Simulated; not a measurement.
# WC (P-6m2): electron–phonon coupling and resistivity, part 2 of 3

How good a conductor is WC (P-6m2) when only phonons scatter, and how much computing does the answer need?

DFT PBE, scalar-relativistic, plane waves, PAW; PAW set soft_1.

So far. Step 3 (Relaxing cell and atoms): The largest force is now zero by symmetry and the largest stress component 0.025 GPa. Step 4 (Tight relaxation): The largest force is now zero by symmetry and the largest stress component 6.4e-4 GPa, small enough for phonons. The relaxed cell has a = 2.922, c = 2.848 Å (conventional setting).

## 5. Electron–phonon run: q 3×3×2, k 9×9×8, scattering 12×12×12

Phonons, couplings and the Boltzmann equation in one run.

The input, input.yaml:

```yaml
crystal:
  lattice:
    - [2.9218771995, 0.0, 0.0]
    - [-1.4609385998, 2.5304198815, 0.0]
    - [0.0, 0.0, 2.8478469372]
  atoms:
    - { symbol: W, position: [0.0, 0.0, 0.0] }
    - { symbol: C, position: [0.6666666667, 0.3333333333, 0.5] }
kpoints:
  mp_grid: { grid: [9, 9, 8] }
hamiltonian:
  xc: pbe
  pseudopotentials: { kind: paw, paw: { folder: soft_1 } }
scf:
  occupations: { method: methfessel_paxton, width: 0.2 }
output:
  eigenvalues: true
phonons:
  method: dfpt
  qmesh: [3, 3, 2]
  temperatures: { t_max: 1000, t_step: 50 }
  qpath:
    path:
      - [[0.0, 0.0, 0.0], [0.5, 0.0, 0.0], [0.33333333, 0.33333333, 0.0], [0.0, 0.0, 0.0], [0.0, 0.0, 0.5], [0.5, 0.0, 0.5], [0.33333333, 0.33333333, 0.5], [0.0, 0.0, 0.5]]
      - [[0.5, 0.0, 0.5], [0.5, 0.0, 0.0]]
    npoints: 6
  electrical_resistivity:
    mesh: [12, 12, 12]
    temperatures: [20.0, 50.0, 80.0, 100.0, 150.0, 200.0, 273.0, 300.0, 400.0, 500.0, 600.0, 800.0]
  superconductivity: { mesh: [12, 12, 12] }
```

Started as:

```bash
dft run input.yaml --threads 16 --pin off --max-ram 92160MiB --backend cuda --events-out ev --progress --plain --runs-dir out --max-vram 78GiB
```

Numbers of over 12 decimals in the logs are rounded to 6 here.

What it wrote:

```text
Warning: phonons: the dynamical matrix that this run interpolates holds no multipole term above the dipole-dipole one, and a site of this crystal is no centre of inversion, so its interpolated transverse optical and acoustic branches and sound speeds can stay off near Gamma, and the density of states and the thermodynamics with them. What a run solves at a wave vector of phonons.qpoints, Gamma apart, where the deck admits one, is free of this, and under fd what a larger phonons.supercell samples
[...]
Crystal: 2 atoms, lattice volume = 21.056 Å³
Basis set: ecut = 420 eV, 405 PW (Γ), exchange–correlation on 40×40×40 points (8 copies of the dense FFT grid, shifted against one another)
Bands: 13, of which v1, the nominal top of the filled ones, is band 9 counted from 1 (8 counted from 0)
Symmetry: 12 space group operations
k-points: 60 of 648 (time reversal used)
[...]
SCF iter   1: F=—  HF=-10638.471633 eV  |F-HF|=—  |Δ(HF+E_count)|=         —  Δρ=1.36e-1  dr2=5.31e0  ethr=3.10e-3  ⟨swp⟩=5.0  Hψ=3949  notcnv=0
[...]
SCF iter   2: F=—  HF=-10637.328427 eV  |F-HF|=—  |Δ(HF+E_count)|=    1.14e0  S|Δr|=    0.00e0  Δρ=5.29e-2  dr2=7.71e-1  ethr=3.10e-3  ⟨swp⟩=2.5  Hψ=1760  notcnv=0
[...]
SCF iter   9: F=-10637.157413 eV  HF=-10637.157413 eV  |F-HF|=3.64e-12  |Δ(HF+E_count)|=  1.82e-12  S|Δr|=    0.00e0  Δρ=4.43e-8  dr2=1.63e-13  ethr=1.00e-12  ⟨swp⟩=5.0  Hψ=2937  notcnv=0
SCF 1 converged in 9 iterations: F = -10637.157413 eV  dr2 = 1.63e-13
[...]
SCF iter   2: F=-10637.157413 eV  HF=-10637.157413 eV  |F-HF|=0.00e0  |Δ(HF+E_count)|=  5.57e-10  S|Δr|=    0.00e0  Δρ=7.10e-8  dr2=1.05e-12  ethr=1.00e-12  ⟨swp⟩=5.1  Hψ=2881  notcnv=0
SCF 2 converged in 2 iterations: F = -10637.157413 eV  dr2 = 1.05e-12
phonons: the bands overlap, so this run is a metal and interpolates without the dipole-dipole term. If the crystal is really an insulator or semiconductor, its LO-TO splitting is missing
[...]
NSCF: frozen V_eff on 60 k-points, pencils in batches of 32, up to order 52
[...]
NSCF: frozen V_eff on 60 k-points
[...]
SCF 3 converged in 9 iterations: F = -10637.157413 eV  dr2 = 1.59e-13
[...]
SCF converged after 9 iterations
[...]
Hall coefficient in a weak field at 50 K (a third of the trace): 2.262e-9 m³/C (how far it moves between the two finest meshes is not known); by each state's relaxation time: 2.540e-9 m³/C; by a constant relaxation time: 1.367e-9 m³/C
  mean free path at 80 K (of a tensor a third of its trace): 522 nm by what each carries, 409 by the Fermi surface alone
[...]
the resistivity times a path that all electrons share, by the Fermi surface of the deck's mesh alone (a third of the trace): 3.119e-15 Ω·m²
  not converged in the mesh (λ; λ_tr; the resistivity at 20 K by 92.07 %; the resistivity at 50 K by 40.52 %; the resistivity at 80 K by 62.06 %; the resistivity at 100 K by 70.94 %; the resistivity at 150 K by 76.93 %; the resistivity at 200 K by 72.27 %; the resistivity at 273 K by 64.09 %; the resistivity at 300 K by 61.73 %; the resistivity at 400 K by 56.28 %; the resistivity at 500 K by 53.29 %; the resistivity [...]
  vibrations of 18 cells: unjudged by the run; compare a larger repeat
  the changes of the potential over all sites missed a rigid shift's by 0.00 % (the site terms' by 0.03 %)
  between the force constants' wavevectors the phonons are obtained by Fourier interpolation alone: along a vector of fewer than three repeats the shortest translation of the supercell is 5.696 Å, and under 7.500 Å the phonon self-energy is left out by default: enlarge phonons.supercell (under dfpt, phonons.qmesh)
--- Superconductivity: potentials and phonons of a 3×3×2 supercell ---
           mesh         λ    ħω_log (meV)  μ* declared at (meV)
       12×12×12    0.1220          38.772               54.782
          6×6×6    0.1257          38.962               53.947
          3×3×3    0.1160          41.423               55.393
  λ by the species' shares of the modes' patterns: W 0.0660, C 0.0560
  with the Fermi level up to 91.6 meV (the hardest mode) off, states and modes as they are: density of states 0.1219 to 0.1933 /eV of one spin and cell, λ 0.1120 to 0.2504
  transition temperature on the deck's mesh (K), isotropic and anisotropic, restricted to the Fermi surface (FSR) and over the full bandwidth (FBW), and the last with the density of states resolved in a narrower window:
        μ*   McMillan   Allen–Dynes      iso. FSR      iso. FBW    aniso. FSR    aniso. FBW  narrow window
      0.08      0.000         0.000    none_found    none_found    none_found    none_found     none_found
      0.10      0.000         0.000    none_found    none_found    none_found    none_found     none_found
      0.12          -             -    none_found    none_found    none_found    none_found     none_found
      0.13          -             -    none_found    none_found    none_found    none_found     none_found
      0.14          -             -    none_found    none_found    none_found    none_found     none_found
      0.16          -             -    none_found    none_found    none_found    none_found     none_found
      0.20          -             -    none_found    none_found    none_found    none_found     none_found
  none_found: no transition down to 0.1 K
  isotope coefficients −∂ln Tc/∂ln M under μ* = 0.13, the force constants as they are, of the isotropic transitions restricted to the Fermi surface and over the full bandwidth: W - and -, C - and -
  not converged in the mesh (λ): between neighbouring meshes, the two finest first, λ moves by 3.04 % and 7.68 % and the anisotropic transition temperature over the full bandwidth at μ* = 0.13 by nothing (neither mesh has one) and nothing (neither mesh has one); converged means that the two finest part by at most 2.00 % and 5.00 %
  vibrations of 18 cells: unjudged by the run; compare a larger repeat
[...]
```

The job ended after 7.6 s (1 × NVIDIA GB200 with 16 threads of Arm Neoverse V2, shared host; peak memory 1.2 GiB).

This step gave:

| Quantity | Value |
| --- | --- |
| zero-point energy | 0.1538 eV/cell |
| share of imaginary modes in the plain interpolation between solved wavevectors | 0 |
| highest frequency, solved or plainly interpolated | 738.8 cm⁻¹ |
| Debye temperature (second moment) | 868 K |
| resistivity at 300 K | 12.62 μΩ cm, mean of the axes |
| coupling constant λ | 0.122 |
| density of states at the Fermi level | 0.1282 states/eV a spin and cell |
| log mean phonon energy ħω_log | 38.77 meV |
| transport coupling constant λ_tr | 0.1315, 0.1315, 0.1104 (xx, yy, zz) |
| Drude plasma energy | 3.25, 3.25, 2.444 eV (xx, yy, zz) |
| resistivity times mean free path | 26.77, 26.77, 40.05 × 10⁻¹⁶ Ω m² (xx, yy, zz) |
| second-moment phonon energy ħω₂ | 54.78 meV |
| coupling λ by branch | 0.0234, 0.0246, 0.0183, 0.0257, 0.013, 0.017 (branches by rank of frequency) |

Resistivity, by row:

| T (K) | ρ_xx (μΩ cm) | ρ_yy | ρ_zz | ρ by Ziman's lowest order, mean | ρ by relaxation times, mean | within 2 % of the coarser mesh |
| --- | --- | --- | --- | --- | --- | --- |
| 20 | 0.002021 | 0.002021 | 0.002851 | 0.005607 | 0.003715 | no |
| 50 | 0.1279 | 0.1279 | 0.1686 | 0.2334 | 0.1576 | no |
| 80 | 0.6698 | 0.6698 | 0.9346 | 1.01 | 0.7978 | no |
| 100 | 1.231 | 1.231 | 1.733 | 1.728 | 1.452 | no |
| 150 | 3.049 | 3.049 | 4.333 | 4.001 | 3.55 | no |
| 200 | 5.36 | 5.36 | 7.741 | 6.895 | 6.228 | no |
| 273 | 9.31 | 9.31 | 13.77 | 11.78 | 10.85 | no |
| 300 | 10.85 | 10.85 | 16.16 | 13.68 | 12.66 | no |
| 400 | 16.61 | 16.61 | 25.19 | 20.78 | 19.46 | no |
| 500 | 22.28 | 22.28 | 34.08 | 27.81 | 26.15 | no |
| 600 | 27.91 | 27.91 | 42.79 | 34.74 | 32.75 | no |
| 800 | 38.8 | 38.8 | 58.96 | 48.35 | 45.23 | no |

By its own test the run is not converged in the mesh. λ = 0.122 and 12.6 μΩ cm at 300 K. The run's own test puts 62 % between its two finest meshes on the component of the resistivity at 300 K that moves most, so it is not converged.

## 6. Coupling and resistivity: q 3×3×3, k 12×12×9, scattering 18×18×16

The next rung changes the q mesh, which sets the reach of the force constants and couplings; the k mesh of the density and its response; the scattering mesh, which samples the Fermi surface; the phonon self-energy between the q points, now taken in.

input.yaml, the sections that differ from step 5:

```yaml
kpoints:
  mp_grid: { grid: [12, 12, 9] }
phonons:
  method: dfpt
  qmesh: [3, 3, 3]
  temperatures: { t_max: 1000, t_step: 50 }
  qpath:
    path:
      - [[0.0, 0.0, 0.0], [0.5, 0.0, 0.0], [0.33333333, 0.33333333, 0.0], [0.0, 0.0, 0.0], [0.0, 0.0, 0.5], [0.5, 0.0, 0.5], [0.33333333, 0.33333333, 0.5], [0.0, 0.0, 0.5]]
      - [[0.5, 0.0, 0.5], [0.5, 0.0, 0.0]]
    npoints: 6
  electrical_resistivity:
    mesh: [18, 18, 16]
    temperatures: [20.0, 50.0, 80.0, 100.0, 150.0, 200.0, 273.0, 300.0, 400.0, 500.0, 600.0, 800.0]
  superconductivity: { mesh: [18, 18, 16] }
# crystal, hamiltonian, scf, output: as in step 5
```

What it wrote:

```text
[...]
Crystal: 2 atoms, lattice volume = 21.056 Å³
Basis set: ecut = 420 eV, 405 PW (Γ), exchange–correlation on 40×40×40 points (8 copies of the dense FFT grid, shifted against one another)
Bands: 13, of which v1, the nominal top of the filled ones, is band 9 counted from 1 (8 counted from 0)
Symmetry: 12 space group operations
k-points: 95 of 1296 (time reversal used)
[...]
0.13      0.000         0.000    none_found    none_found    none_found    none_found     none_found
      0.14          -             -    none_found    none_found    none_found    none_found     none_found
      0.16          -             -    none_found    none_found    none_found    none_found     none_found
      0.20          -             -    none_found    none_found    none_found    none_found     none_found
  none_found: no transition down to 0.1 K
[...]
vibrations of 27 cells: unjudged by the run; compare a larger repeat
[...]
[key lines of the parts left out:]
SCF converged after 9 iterations
```

Wall time 14 s (1 × NVIDIA GB200 with 16 threads); peak memory 1.8 GiB.

Numbers from this step:

```
zero-point energy                                 : 0.1541 eV/cell
highest frequency, solved or plainly interpolated : 754.2 cm⁻¹
Debye temperature (second moment)                 : 869 K
resistivity at 300 K                              : 12.14 μΩ cm, mean of the axes
coupling constant λ                               : 0.1465
density of states at the Fermi level              : 0.1497 states/eV a spin and cell
log mean phonon energy ħω_log                     : 39.33 meV
transport coupling constant λ_tr                  : 0.1564, 0.1564, 0.1405 (xx, yy, zz)
Drude plasma energy                               : 3.352, 3.352, 2.906 eV (xx, yy, zz)
resistivity times mean free path                  : 23.76, 23.76, 32.12 × 10⁻¹⁶ Ω m² (xx, yy, zz)
second-moment phonon energy ħω₂                   : 55.90 meV
coupling λ by branch                              : 0.0241, 0.0294, 0.02, 0.0391, 0.0158, 0.0182 (branches by rank of frequency)
```

By its own test the run is not converged in the mesh. λ = 0.146 and 12.1 μΩ cm at 300 K, against 0.122 and 12.6 in the run with q 3×3×2, k 9×9×8, scattering 12×12×12 (+20.1 % and -3.8 %). N(E_F) moves by +16.8 % and the coupling-weighted phonon energy by +2.0 %; λ goes as N/ω², which would give +12.1 % if the matrix elements stayed. The run's own test puts 74 % between its two finest meshes on the component of the resistivity at 300 K that moves most, more than that change.

## 7. Resistivity: q 6×6×4, k 12×12×12, scattering 24×24×20

The next rung changes the q mesh, which sets the reach of the force constants and couplings; the k mesh of the density and its response; the scattering mesh, which samples the Fermi surface.

input.yaml, the sections that differ from step 6:

```yaml
kpoints:
  mp_grid: { grid: [12, 12, 12] }
phonons:
  method: dfpt
  qmesh: [6, 6, 4]
  temperatures: { t_max: 1000, t_step: 50 }
  qpath:
    path:
      - [[0.0, 0.0, 0.0], [0.5, 0.0, 0.0], [0.33333333, 0.33333333, 0.0], [0.0, 0.0, 0.0], [0.0, 0.0, 0.5], [0.5, 0.0, 0.5], [0.33333333, 0.33333333, 0.5], [0.0, 0.0, 0.5]]
      - [[0.5, 0.0, 0.5], [0.5, 0.0, 0.0]]
    npoints: 6
  electrical_resistivity:
    mesh: [24, 24, 20]
    temperatures: [20.0, 50.0, 80.0, 100.0, 150.0, 200.0, 273.0, 300.0, 400.0, 500.0, 600.0, 800.0]
  superconductivity: { mesh: [24, 24, 20] }
# crystal, hamiltonian, scf, output: as in step 6
```

What it wrote:

```text
[...]
Crystal: 2 atoms, lattice volume = 21.056 Å³
Basis set: ecut = 420 eV, 405 PW (Γ), exchange–correlation on 40×40×40 points (8 copies of the dense FFT grid, shifted against one another)
Bands: 13, of which v1, the nominal top of the filled ones, is band 9 counted from 1 (8 counted from 0)
Symmetry: 12 space group operations
k-points: 133 of 1728 (time reversal used)
[...]
0.13      0.000         0.000    none_found    none_found    none_found    none_found     none_found
      0.14          -             -    none_found    none_found    none_found    none_found     none_found
      0.16          -             -    none_found    none_found    none_found    none_found     none_found
      0.20          -             -    none_found    none_found    none_found    none_found     none_found
  none_found: no transition down to 0.1 K
[...]
vibrations of 144 cells: unjudged by the run; compare a larger repeat
[...]
[key lines of the parts left out:]
SCF converged after 9 iterations
```

Run time: 58 s. Hardware: 1 × NVIDIA GB200 with 16 threads; peak memory 6.2 GiB; 5.3 min of CPU time.

Numbers from this step:

```yaml
zero_point_energy: 0.1545 eV/cell
highest_frequency_solved_or_plainly_interpolated: 739.3 cm⁻¹
debye_temperature_second_moment: 872 K
resistivity_at_300_k: 12.25 μΩ cm, mean of the axes
coupling_constant_lambda: 0.1477
density_of_states_at_the_fermi_level: 0.1465 states/eV a spin and cell
log_mean_phonon_energy_omega_log: 40.92 meV
transport_coupling_constant_lambda_tr: 0.1559, 0.1559, 0.145 (xx, yy, zz)
drude_plasma_energy: 3.213, 3.213, 3.085 eV (xx, yy, zz)
resistivity_times_mean_free_path: 25.3, 25.3, 30.46 × 10⁻¹⁶ Ω m² (xx, yy, zz)
second_moment_phonon_energy_omega: 56.94 meV
coupling_lambda_by_branch: 0.0227, 0.0274, 0.0191, 0.0449, 0.0163, 0.0174 (branches by rank of frequency)
```

The Eliashberg function α²F has structure finer than the step of the table below, so its rows give means over 2.5 meV, whole bins alone (the curve runs from 0.357 to 91.0 meV). Peaks (meV: height): α²F 26.05: 0.116, 29.62: 0.0611, 64.60: 0.136, 74.59: 0.281, 77.44: 0.199, 84.58: 0.205; α²F tr 26.05: 0.151, 27.48: 0.123, 64.60: 0.134, 73.16: 0.268, 74.59: 0.271, 77.44: 0.260, 84.58: 0.172.

Eliashberg function α²F against phonon energy; means over each step:

| phonon energy (meV) | α²F | α²F tr |
| --- | --- | --- |
| 2.5 | 3.3e-4 | 4.7e-5 |
| 5.0 | 0.00197 | 7.6e-4 |
| 7.5 | 0.00380 | 0.00259 |
| 10.0 | 0.00504 | 0.00417 |
| 12.5 | 0.00565 | 0.00475 |
| 15.0 | 0.00655 | 0.00554 |
| 17.5 | 0.00944 | 0.00794 |
| 20.0 | 0.0181 | 0.0164 |
| 22.5 | 0.0482 | 0.0503 |
| 25.0 | 0.0945 | 0.102 |
| 27.5 | 0.0624 | 0.0843 |
| 30.0 | 0.0436 | 0.0520 |
| 32.5 | 0.0112 | 0.0124 |
| 35.0 | 8.9e-4 | 0.00106 |
| 37.5 | 0 | 0 |
| 40.0 | 0 | 0 |
| 42.5 | 0 | 0 |
| 45.0 | 0 | 0 |
| 47.5 | 0 | 0 |
| 50.0 | 0 | 0 |
| 52.5 | 0 | 0 |
| 55.0 | 0 | 0 |
| 57.5 | 0 | 0 |
| 60.0 | 0 | 0 |
| 62.5 | 0.0134 | 0.0143 |
| 65.0 | 0.126 | 0.115 |
| 67.5 | 0.108 | 0.0842 |
| 70.0 | 0.0632 | 0.0583 |
| 72.5 | 0.152 | 0.156 |
| 75.0 | 0.202 | 0.205 |
| 77.5 | 0.161 | 0.205 |
| 80.0 | 0.0926 | 0.113 |
| 82.5 | 0.104 | 0.113 |
| 85.0 | 0.136 | 0.119 |
| 87.5 | 0.0119 | 0.0117 |

By its own test the run is not converged in the mesh. λ = 0.148 and 12.2 μΩ cm at 300 K, against 0.146 and 12.1 in the run with q 3×3×3, k 12×12×9, scattering 18×18×16 (+0.8 % and +0.9 %). By the run's own test λ moves by 15 % between its two finest scattering meshes.

(Part 2 of 3 ends here.)

[Logs are printed without paths, hosts, clocks, repeated set-up lines and the standing remarks that a program may print on its own settings, such as how far it seeks lower states.]

[Hosts, paths, dates, database ids (printed as entryN), source tags and the programs' standing remarks are cut or masked in the printed files.]
